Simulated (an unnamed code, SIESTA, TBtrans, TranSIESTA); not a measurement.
# Transport through CN in line between two Zr chains, part 4 of 6

Aim: how much does the transmission of CN in line between two Zr chains hang on the level of theory? The current runs along the third cell vector; the first and last atoms are layers of the leads.

SIESTA 5.4.2, TranSIESTA 5.4.2, TBtrans 5.4.2 and the unnamed code; PBE, numerical atomic orbitals (DZP), PseudoDojo norm-conserving files converted to PSML; other levels are named step by step (the session's first sound run).

So far, transmission at the Fermi level: step 4 (transmission at zero bias, case PBE, DZP) 1.99. Also open channels of the lead: step 4 5.93.

## Step 5: The same cell by plane waves

This step: PBE, plane waves with PAW; transmission by layers (unnamed code).

Plane waves have no basis tied to the atoms, so this run checks the orbital bases from outside. It uses PAW potentials and a periodic cell whose end atoms stand for the leads. Level: PBE, plane waves with PAW; transmission by layers.

Input file input.yaml:

```yaml
crystal:
  lattice:
    - [9.0, 0.0, 0.0]
    - [0.0, 9.0, 0.0]
    - [0.0, 0.0, 28.2163]
  atoms:
    - { symbol: Zr, position: [0.5, 0.5, 0.0460726601] }
    - { symbol: Zr, position: [0.5, 0.5, 0.1382179804] }
    - { symbol: Zr, position: [0.5, 0.5, 0.2303633006] }
    - { symbol: Zr, position: [0.5, 0.5, 0.3225086209] }
    - { symbol: Zr, position: [0.5, 0.5, 0.4146539412] }
    - { symbol: C, position: [0.5, 0.5, 0.4795171585] }
    - { symbol: "N", position: [0.5, 0.5, 0.5213369577] }
    - { symbol: Zr, position: [0.5, 0.5, 0.5853460588] }
    - { symbol: Zr, position: [0.5, 0.5, 0.6774913791] }
    - { symbol: Zr, position: [0.5, 0.5, 0.7696366994] }
    - { symbol: Zr, position: [0.5, 0.5, 0.8617820196] }
    - { symbol: Zr, position: [0.5, 0.5, 0.9539273399] }
kpoints:
  mp_grid: { grid: [1, 1, 3] }
hamiltonian:
  xc: pbe
scf:
  occupations: { method: fermi_dirac, width: 0.05 }
output:
  transmission:
    leads: [[0, 1]]
    e_range: [-2.0, 2.0]
    de: 0.05
    kmesh: [1, 1]
    reduced_basis: true
  write_potential: true
  write_density: true
  volumetric_format: npy
```

Command:

```
$ dft run input.yaml --threads 2 --pin off --max-ram 4096MiB --backend cpu --events-out ev --progress --plain --runs-dir out
```

Numbers of over 12 decimals in the logs are rounded to 6 here.

The log of the run:

```text
Engine: dft, aarch64-unknown-linux-gnu
Pseudopotentials: kind: paw
Pseudopotential: Zr, paw, valence charge 12, recommended cutoff 420 eV (normal), Zr.paw
Pseudopotential: C, paw, valence charge 4, recommended cutoff 420 eV (normal), C.paw
Pseudopotential: N, paw, valence charge 5, recommended cutoff 420 eV (normal), N.paw
Functional definition: PBE
  parameter kappa = 0.804
  parameter beta = 0.066725
  exchange = pbe_x(kappa = kappa, mu = beta*pi^2/3)
  correlation = pbe_c(beta = beta)
Crystal: 12 atoms, lattice volume = 2285.520 Å³
Basis set: ecut = 420 eV, 44651 PW (Γ)
Bands: 78, of which v1, the nominal top of the filled ones, is band 65 counted from 1 (64 counted from 0)
Symmetry: 8 space group operations
Space group: P4mm (ITA 99), of the structure as read, at distance tolerance 1.3e-4 Å
k-points: 2 of 3 (time reversal used)
Non-local potential: Zr, projectors of the file, l = 0: 3, l = 1: 2, l = 2: 2, l = 3: 2
Non-local potential: C, projectors of the file, l = 0: 2, l = 1: 2, l = 2: 1
Non-local potential: N, projectors of the file, l = 0: 2, l = 1: 2, l = 2: 1
PAW form: soft (Blöchl's): semilocal exchange-correlation on the pseudo side does not see the compensation charge
PAW one-centre angular grid: Zr, 590 points (default); XC on 64 Gauss nodes
PAW one-centre angular grid: C, 110 points (default); XC on 64 Gauss nodes
PAW one-centre angular grid: N, 110 points (default); XC on 64 Gauss nodes
Initial density: superposition of atomic densities (neutral atoms: chi_scale 0, normalization atom), corrected by the library's trained network
Initial wavefunctions: pseudopotential atomic-orbital guess
Functional: x = pbe(κ = 0.804, μ = 0.219515), c = pbe(β = 0.066725)
SCF iter   1: F=—  HF=-42434.827278 eV  |F-HF|=—  |Δ(HF+E_count)|=         —  Δρ=1.38e-2  dr2=7.09e1  ethr=1.77e-3  ⟨swp⟩=8.0  Hψ=566  notcnv=0
preconditioner: auto → LDOS  [metal: Δε(μ)=0.056 eV  Ē_g=2.283 eV  σ=0.050 eV  W_gap=0.27  n_scr=194 (ndim 8)  ℏωp=5.3 eV  f_vac=0.665  D(μ)=29.86/eV (n_scr^D=128)  β→1.0]
SCF iter   2: F=—  HF=-42434.500810 eV  |F-HF|=—  |Δ(HF+E_count)|=   3.26e-1  Δρ=1.10e-2  dr2=2.95e1  ethr=1.77e-3  ⟨swp⟩=4.5  Hψ=321  notcnv=1  defer=1
SCF iter   3: F=—  HF=-42434.068799 eV  |F-HF|=—  |Δ(HF+E_count)|=   4.32e-1  Δρ=4.19e-3  dr2=2.47e0  ethr=1.77e-3  ⟨swp⟩=4.0  Hψ=417  notcnv=0
SCF iter   4: F=—  HF=-42433.967329 eV  |F-HF|=—  |Δ(HF+E_count)|=   1.01e-1  Δρ=1.49e-3  dr2=4.75e-1  ethr=1.77e-3  ⟨swp⟩=1.0  Hψ=156  notcnv=0
SCF iter   5: F=—  HF=-42433.967898 eV  |F-HF|=—  |Δ(HF+E_count)|=   5.69e-4  Δρ=9.05e-4  dr2=1.32e-1  ethr=3.68e-4  ⟨swp⟩=2.0  Hψ=158  notcnv=0
SCF iter   6: F=—  HF=-42433.965718 eV  |F-HF|=—  |Δ(HF+E_count)|=   2.18e-3  Δρ=3.43e-4  dr2=1.10e-2  ethr=1.02e-4  ⟨swp⟩=1.5  Hψ=157  notcnv=0
SCF iter   7: F=—  HF=-42433.966930 eV  |F-HF|=—  |Δ(HF+E_count)|=   1.21e-3  Δρ=2.29e-4  dr2=8.32e-3  ethr=8.49e-6  ⟨swp⟩=3.0  Hψ=228  notcnv=0
SCF iter   8: F=—  HF=-42433.967007 eV  |F-HF|=—  |Δ(HF+E_count)|=   7.69e-5  Δρ=1.58e-4  dr2=2.62e-3  ethr=6.45e-6  ⟨swp⟩=2.0  Hψ=171  notcnv=0
SCF iter   9: F=—  HF=-42433.966910 eV  |F-HF|=—  |Δ(HF+E_count)|=   9.75e-5  Δρ=7.61e-5  dr2=7.94e-4  ethr=2.03e-6  ⟨swp⟩=2.5  Hψ=244  notcnv=0
SCF iter  10: F=—  HF=-42433.966881 eV  |F-HF|=—  |Δ(HF+E_count)|=   2.90e-5  Δρ=4.84e-5  dr2=2.78e-4  ethr=6.16e-7  ⟨swp⟩=1.0  Hψ=156  notcnv=0
SCF iter  11: F=—  HF=-42433.966882 eV  |F-HF|=—  |Δ(HF+E_count)|=   1.68e-6  Δρ=2.82e-5  dr2=6.18e-5  ethr=2.16e-7  ⟨swp⟩=2.0  Hψ=178  notcnv=0
SCF iter  12: F=—  HF=-42433.967631 eV  |F-HF|=—  |Δ(HF+E_count)|=   7.48e-4  Δρ=1.31e-5  dr2=1.16e-5  ethr=4.79e-8  ⟨swp⟩=2.0  Hψ=217  notcnv=0
SCF iter  13: F=—  HF=-42433.967634 eV  |F-HF|=—  |Δ(HF+E_count)|=   3.46e-6  Δρ=6.81e-6  dr2=3.75e-6  ethr=9.03e-9  ⟨swp⟩=2.5  Hψ=209  notcnv=0
SCF iter  14: F=—  HF=-42433.967635 eV  |F-HF|=—  |Δ(HF+E_count)|=   5.23e-7  Δρ=3.70e-6  dr2=1.57e-6  ethr=2.90e-9  ⟨swp⟩=2.0  Hψ=201  notcnv=0
SCF iter  15: F=—  HF=-42433.967635 eV  |F-HF|=—  |Δ(HF+E_count)|=   1.21e-7  Δρ=1.77e-6  dr2=3.08e-7  ethr=1.21e-9  ⟨swp⟩=2.5  Hψ=201  notcnv=0
SCF iter  16: F=-42433.967635 eV  HF=-42433.967635 eV  |F-HF|=6.71e-8  |Δ(HF+E_count)|=   4.12e-8  Δρ=1.03e-6  dr2=9.85e-8  ethr=7.75e-11  ⟨swp⟩=12.5  Hψ=408  notcnv=0
SCF 1 converged in 16 iterations: F = -42433.967635 eV  dr2 = 9.85e-8
  greatest PAW one-centre occupation: 0.996 electrons in one spin orbital (limit 2), on the Zr atom at site 9 (counted from 0), in its partial waves of l = 0
transmission: 36 of 216 steps passed
transmission: 72 of 216 steps passed
[...]
transmission: 216 of 216 steps passed
WARN: The output density's exchange-correlation potential varies sharply where the density is thin. Do not read a vacuum level from v_tot or v_xc, or from such a field of the output density. On a cell that repeats whose density bears no net charge and no dipole along the vacuum's axis use v_es (v_loc + v_h of the components); under efield.dipole_correction with no amplitude use v_es + v_field, which holds any externa [...]
SCF converged after 16 iterations
Free energy (F): -42433.967635 eV
Harris-Foulkes:  -42433.967635 eV  (|F-HF|=6.71e-8)
Internal energy: -42433.519493 eV  (E = F + TS)
E sigma→0 (E₀):  -42433.743564 eV
Entropy (-TS):   -0.448142 eV (-37.345 meV/atom)
Fermi energy:    -1.539541 eV
--- Per-component energies (eV) ---
  E_band       = -2950.227226
  E_kinetic    = 3545.202820
  E_local      = -23993.653198  (includes V_loc(G=0)·N_el)
  E_nonlocal   = 913.004274
  E_hartree    = 9714.887025
  E_xc         = -1692.629668
  E_vxc        = -2001.644294  (∫ρ·V_xc dr)
  E_paw        = -29777.633966  (= ΣΔE_a)
  E_vpaw       = -842.903808  (= ΣTr[D̂ρ^β])
  E_aug_tail   = 0.000373  (compensation charges beyond the density's cutoff)
  E_ewald      = -1142.697153
  E_smearing   = -0.448142  (= −TS)
  E_closure    = -0.000000  (closes the sum)
  Σ components = -42433.967635   (vs F -42433.967635, Δ=0.00e0)
--- Band table (eV) ---
  k-point 0: bands = [... 61 lower, -1.5579, -1.5205, -1.5205, -1.5172, -1.5129, -1.4872, -1.4654, -1.4654, ... 9 higher]
  k-point 1: bands = [... 61 lower, -1.8334, -1.6431, -1.5577, -1.5561, -1.5156, -1.4925, -1.4531, -1.3632, ... 9 higher]
--- Transmission ---
  basis      : 717 plane waves across, 36 finite elements along
  points     : 1, standing for a mesh of 1 x 1
  energies   : 81 from -2.000000 to 2.000000 eV about the Fermi level, 0.050000 eV apart; the leads are filled to 0.000000 eV, and channels, transmission and decay are at 0.000000 eV
  crystal 0  : Zr1, at the sites [0, 1], period 2.6000 Å, over 26.00 Å; its Hamiltonian steps by up to 25.4 meV: too much for a lead, lay more layers or, if its atoms are ordered, name the step of that order
    offset         : up to 0.0000 Å between an atom of the period and one for which it stands
    channels       : 5.000000e0 a spin
    conductance    : none, the energies end too early or step too widely for 300 K: set another output.transmission.e_range or a lower de, or, where they end at an eighth of basis.ecutwfc, a higher one
  junction   : crystal 0 to crystal 0, 0.70 to 26.31 Å
    transmission   : 2.021496e0 a spin
    error estimate : 1.241150e-4 a spin from the reduction of the transverse basis, at the most 1.623803e-4 at 1.200000 eV
    conductance    : none, the energies end too early or step too widely for 300 K: set another output.transmission.e_range or a lower de, or, where they end at an eighth of basis.ecutwfc, a higher one
```

It took 6.9 min on 2 threads of Arm Neoverse V2, shared host; peak memory 2 GiB.

In the SCF lines HF is the Harris–Foulkes energy and dr2 the Hartree energy of the density residual, in eV; the loop may stop once dr2 is under the threshold and the program's other checks hold. Hψ counts applications of the Hamiltonian.

Numbers from this step:

* free energy: -42433.9676 eV
* transmission at the Fermi level: 2.021

One spin. The transmission by energy, zero at the Fermi level:

energy (eV), transmission and a bar:
```
    -2.00       0.01 
    -1.90       0.01 
    -1.80       0.01 
    -1.70       0.01 
    -1.55       0.01 
    -1.45       1.44 #####################
    -1.35       1.75 ##########################
    -1.25       1.80 ##########################
    -1.15       1.84 ###########################
    -1.05       1.89 ############################
    -0.90       1.95 #############################
    -0.80       1.95 #############################
    -0.70       1.94 #############################
    -0.60       1.93 ############################
    -0.50       1.93 ############################
    -0.40       1.94 #############################
    -0.25       1.97 #############################
    -0.15       1.99 #############################
    -0.05       2.01 ##############################
     0.00       2.02 ##############################
     0.05       2.04 ##############################
     0.10       2.04 ##############################
     0.15       2.04 ##############################
     0.25       2.03 ##############################
     0.40       2.02 ##############################
     0.50       2.03 ##############################
     0.60       2.03 ##############################
     0.70       2.03 ##############################
     0.80       2.02 ##############################
     0.90       2.00 #############################
     1.05       1.88 ############################
     1.15       1.60 ########################
     1.25       0.12 ##
     1.35       0.12 ##
     1.45       0.11 ##
     1.55       0.11 #
     1.70       0.10 #
     1.80       0.10 #
     1.90       0.09 #
     2.00       0.08 #
```

One spin. Table of open channels of the lead by energy, zero at the Fermi level:

energy (eV), open channels of the lead and a bar from the least value:
```
    -2.00       1.00 
    -1.90       1.00 
    -1.80       1.00 
    -1.70       1.00 
    -1.55       1.00 
    -1.45       3.00 ############
    -1.35       3.00 ############
    -1.25       3.00 ############
    -1.15       3.00 ############
    -1.05       3.00 ############
    -0.90       4.00 ##################
    -0.80       4.00 ##################
    -0.70       4.00 ##################
    -0.60       4.00 ##################
    -0.50       4.00 ##################
    -0.40       4.00 ##################
    -0.25       4.00 ##################
    -0.15       4.00 ##################
    -0.05       4.00 ##################
     0.00       5.00 ########################
     0.05       6.00 ##############################
     0.15       6.00 ##############################
     0.25       6.00 ##############################
     0.40       6.00 ##############################
     0.50       6.00 ##############################
     0.60       6.00 ##############################
     0.70       6.00 ##############################
     0.80       6.00 ##############################
     0.90       6.00 ##############################
     1.05       6.00 ##############################
     1.15       6.00 ##############################
     1.25       4.00 ##################
     1.35       4.00 ##################
     1.45       4.00 ##################
     1.55       4.00 ##################
     1.70       4.00 ##################
     1.80       4.00 ##################
     1.90       4.00 ##################
     2.00       2.00 ######
```

The transmission at the Fermi level is 2.02.

At the Fermi level the transmission is 2.02.

## Step 6: The junction at zero bias, case basis DZ

This step: PBE, numerical atomic orbitals (DZ), PseudoDojo norm-conserving files converted to PSML; open system by non-equilibrium Green functions (TranSIESTA 5.4.2).

Changed here: basis DZ. A smaller basis is cheaper as a rule and a larger one more complete; the conductance shows what that is worth. The electrode was run again at this level first.

Input file DEV.fdf:

```
SystemLabel DEV
NumberOfAtoms 12
NumberOfSpecies 3
%block ChemicalSpeciesLabel
  1 40 Zr
  2 6 C
  3 7 N
%endblock ChemicalSpeciesLabel
LatticeConstant 1.0 Ang
%block LatticeVectors
  9.000000 0.000000 0.000000
  0.000000 9.000000 0.000000
  0.000000 0.000000 28.216300
%endblock LatticeVectors
AtomicCoordinatesFormat Ang
%block AtomicCoordinatesAndAtomicSpecies
  4.500000 4.500000 1.300000 1
  4.500000 4.500000 3.900000 1
  4.500000 4.500000 6.500000 1
  4.500000 4.500000 9.100000 1
  4.500000 4.500000 11.700000 1
  4.500000 4.500000 13.530200 2
  4.500000 4.500000 14.710200 3
  4.500000 4.500000 16.516300 1
  4.500000 4.500000 19.116300 1
  4.500000 4.500000 21.716300 1
  4.500000 4.500000 24.316300 1
  4.500000 4.500000 26.916300 1
%endblock AtomicCoordinatesAndAtomicSpecies
XC.Functional GGA
XC.Authors PBE
PAO.BasisSize DZ
PAO.EnergyShift 0.01 Ry
PAO.SplitNorm 0.15
Mesh.Cutoff 300 Ry
ElectronicTemperature 300 K
Spin non-polarized
MaxSCFIterations 200
SCF.MustConverge true
SCF.DM.Tolerance 0.002
SCF.H.Tolerance 0.03 eV
TS.SCF.DM.Tolerance 0.0001
TS.SCF.H.Tolerance 2.205e-04 Ry
SCF.Mixer.Method Pulay
SCF.Mixer.Weight 0.1
SCF.Mixer.History 10
WriteMullikenPop 1
%block kgrid.MonkhorstPack
  1 0 0 0.0
  0 1 0 0.0
  0 0 6 0.0
%endblock kgrid.MonkhorstPack
%block TS.Elecs
  Left
  Right
%endblock TS.Elecs
%block TS.Elec.Left
  HS ELEC.TSHS
  DM-init bulk
  chemical-potential Left
  semi-inf-direction -A3
  electrode-position 1
  bulk true
  Eta 0.0001 eV
  Out-of-core true
  tbt.Out-of-core false
%endblock TS.Elec.Left
%block TS.Elec.Right
  HS ELEC.TSHS
  DM-init bulk
  chemical-potential Right
  semi-inf-direction +A3
  electrode-position end -1
  bulk true
  Eta 0.0001 eV
  Out-of-core true
  tbt.Out-of-core false
%endblock TS.Elec.Right
%block TS.ChemPots
  Left
  Right
%endblock TS.ChemPots
%block TS.ChemPot.Left
  mu V/2
  contour.eq
    begin
      C-Left
      T-Left
    end
%endblock TS.ChemPot.Left
%block TS.Contour.C-Left
  part circle
  from -70.0 eV + V/2 to -10 kT + V/2
  points 40
  method g-legendre
%endblock TS.Contour.C-Left
%block TS.Contour.T-Left
  part tail
  from prev to inf
  points 10
  method g-fermi
%endblock TS.Contour.T-Left
%block TS.ChemPot.Right
  mu -V/2
  contour.eq
    begin
      C-Right
      T-Right
    end
%endblock TS.ChemPot.Right
%block TS.Contour.C-Right
  part circle
  from -70.0 eV - V/2 to -10 kT - V/2
  points 40
  method g-legendre
%endblock TS.Contour.C-Right
%block TS.Contour.T-Right
  part tail
  from prev to inf
  points 10
  method g-fermi
%endblock TS.Contour.T-Right
TS.Elecs.Neglect.Principal true
TS.Contours.Eq.Pole 2.5 eV
%block TS.Contours.nEq
  neq
%endblock TS.Contours.nEq
%block TS.Contour.nEq.neq
  part line
  from -|V|/2 - 5 kT to |V|/2 + 5 kT
  delta 0.02 eV
  method mid-rule
%endblock TS.Contour.nEq.neq
SaveElectrostaticPotential true
DM.UseSaveDM true
SolutionMethod transiesta
TS.Voltage 0 eV
TS.SCF.dQ.Converge false
TS.Contours.nEq.Eta 0.005 eV
```

Command:

```
$ OMP_NUM_THREADS=1 mpirun -n 2 siesta DEV.fdf > dz.scf0.out
```

The log of the run:

```text
[...]
initatomlists: Number of atoms, orbitals, and projectors:     12   176   196
siesta: k-grid: Number of k-points = 4
ts: Voltage                                         =    0.0000 Volts
Attempting to read DM, EDM from TSDE file... Failed...
Attempting to read DM from file... Failed...
InitMesh: MESH = 96 x 96 x 300 = 2764800
[...]
iscf     Eharris(eV)        E_KS(eV)     FreeEng(eV)     dDmax    Ef(eV) dHmax(eV)
[...]
ts-scf:   14   -17431.140654   -17431.145903   -17431.145903  0.001328 -2.593584  0.039639
[...]
ts-q:    56.238    35.179     0.771    35.179     0.780 -0.319E-01
ts-scf:   17   -17431.154508   -17431.154597   -17431.154597  0.000037 -2.593584  0.000306
[...]
SCF Convergence by DM+H criterion
max |DM_out - DM_in|         :     0.0000374692
max |H_out - H_in|      (eV) :     0.0003057247
     Q(TS) - Q(dev)          :    -0.0319336937
SCF cycle converged after 17 iterations
Total charge                  [Q]  :    128.96807
Excess charge                [dQ]  : -3.19337E-02
siesta:         Total =  -14161.639555
siesta:         Fermi =      -2.593584
dhscf: Vacuum level (max, mean) =   -0.038580   -0.278528 eV
Job completed
```

The open region is not held to a fixed charge; it ends 0.032 electron under neutrality, which can shift levels. The largest force on an atom between the electrode layers and over 3 Å from them is 6.3 eV/Å, so this geometry lies far from its minimum at this level.

## Step 7: Transmission at zero bias, case basis DZ

This step: PBE, numerical atomic orbitals (DZ), PseudoDojo norm-conserving files converted to PSML; open system by non-equilibrium Green functions (TBtrans 5.4.2).

Input file TBT.fdf:

```
TS.Voltage 0 eV
%block TBT.k
  1 0 0 0.0
  0 1 0 0.0
  0 0 1 0.0
%endblock TBT.k
%block TBT.Contour.line
  from -2.0125 eV to 2.0125 eV
  delta 0.025 eV
  method mid-rule
%endblock TBT.Contour.line
TBT.T.Bulk true
TBT.DOS.Gf true
TBT.T.Eig 3
TBT.Elecs.Eta 0.0001 eV
TBT.DOS.A true
TBT.Current.Orb true
%include DEV.fdf
```

Command:

```
$ OMP_NUM_THREADS=1 mpirun -n 2 tbtrans TBT.fdf > dz.tbt0.out
```

The log of the run:

```text
[set-up: chosen lines alone; mixer, timer, moment and ruler lines and repeats of a warning are left out throughout]
                           *  WELCOME TO TBtrans  *
reinit: Reading from file TBT.fdf
reinit: System Label: DEV
tbt: Number of transport k-points = 1
tbt: Electronic temperature (reference)             =  300.0000 K
tbt: No applied bias
tbt:           >> Electrodes <<
tbt: >> Left
tbt:   Chemical shift                               =    0.000000 eV
tbt:   Electronic temperature                       =  300.000000 K
[...]
tbt:   Chemical shift                               =    0.000000 eV
tbt:   Electronic temperature                       =  300.000000 K
tbt:   Electrode self-energy imaginary Eta          =  0.1000E-03 eV
ts:              >> TBtrans contour <<
 Left principal cell is perfect!
 Right principal cell is perfect!
Region (6): [A]-device
  [ 4 -- 9 ]
  [ 1 -- 3 ]
  [ 4 -- 6 ]
  [ 10 -- 12 ]
  [ 8 -- 9 ]
Region (2): [TRI] device region
tbt: Estimated file size of DEV.TBT.nc: 3.024 MB
[...]
Currents (ensure entire Fermi function window):
Left -> Right, V [V] / I [A]:  0.00000     V /  0.00000     A
Left -> Right, V [V] / P [W]:  0.00000     V /  0.00000     W
```

One spin. Transmission against energy, zero at the Fermi level:

| energy (eV) | transmission |
| --- | --- |
| -2.000 | 0.0191 |
| -1.800 | 0.0157 |
| -1.600 | 1.61 |
| -1.400 | 1.86 |
| -1.200 | 1.92 |
| -1.000 | 1.96 |
| -0.800 | 1.97 |
| -0.600 | 1.99 |
| -0.400 | 2.00 |
| -0.200 | 2.01 |
| -0.025 | 2.01 |
| 0.000 | 2.01 |
| 0.200 | 2.00 |
| 0.400 | 1.99 |
| 0.600 | 1.97 |
| 0.800 | 1.95 |
| 1.000 | 1.92 |
| 1.200 | 1.88 |
| 1.400 | 1.85 |
| 1.600 | 1.83 |
| 1.800 | 1.81 |
| 2.000 | 1.79 |

The conductance is 2.01 G0, 0.92 % over that of the case PBE, DZP.

(Continued in part 5 of 6.)

[Logs are printed without paths, hosts, clocks, repeated set-up lines and the standing remarks that a program may print on its own settings, such as how far it seeks lower states.]

[Hosts, paths, dates, database ids (printed as entryN), source tags and the programs' standing remarks are cut or masked in the printed files.]

[The hand estimate by Mott's formula is printed only where it lies within 25 % of the full integral.]
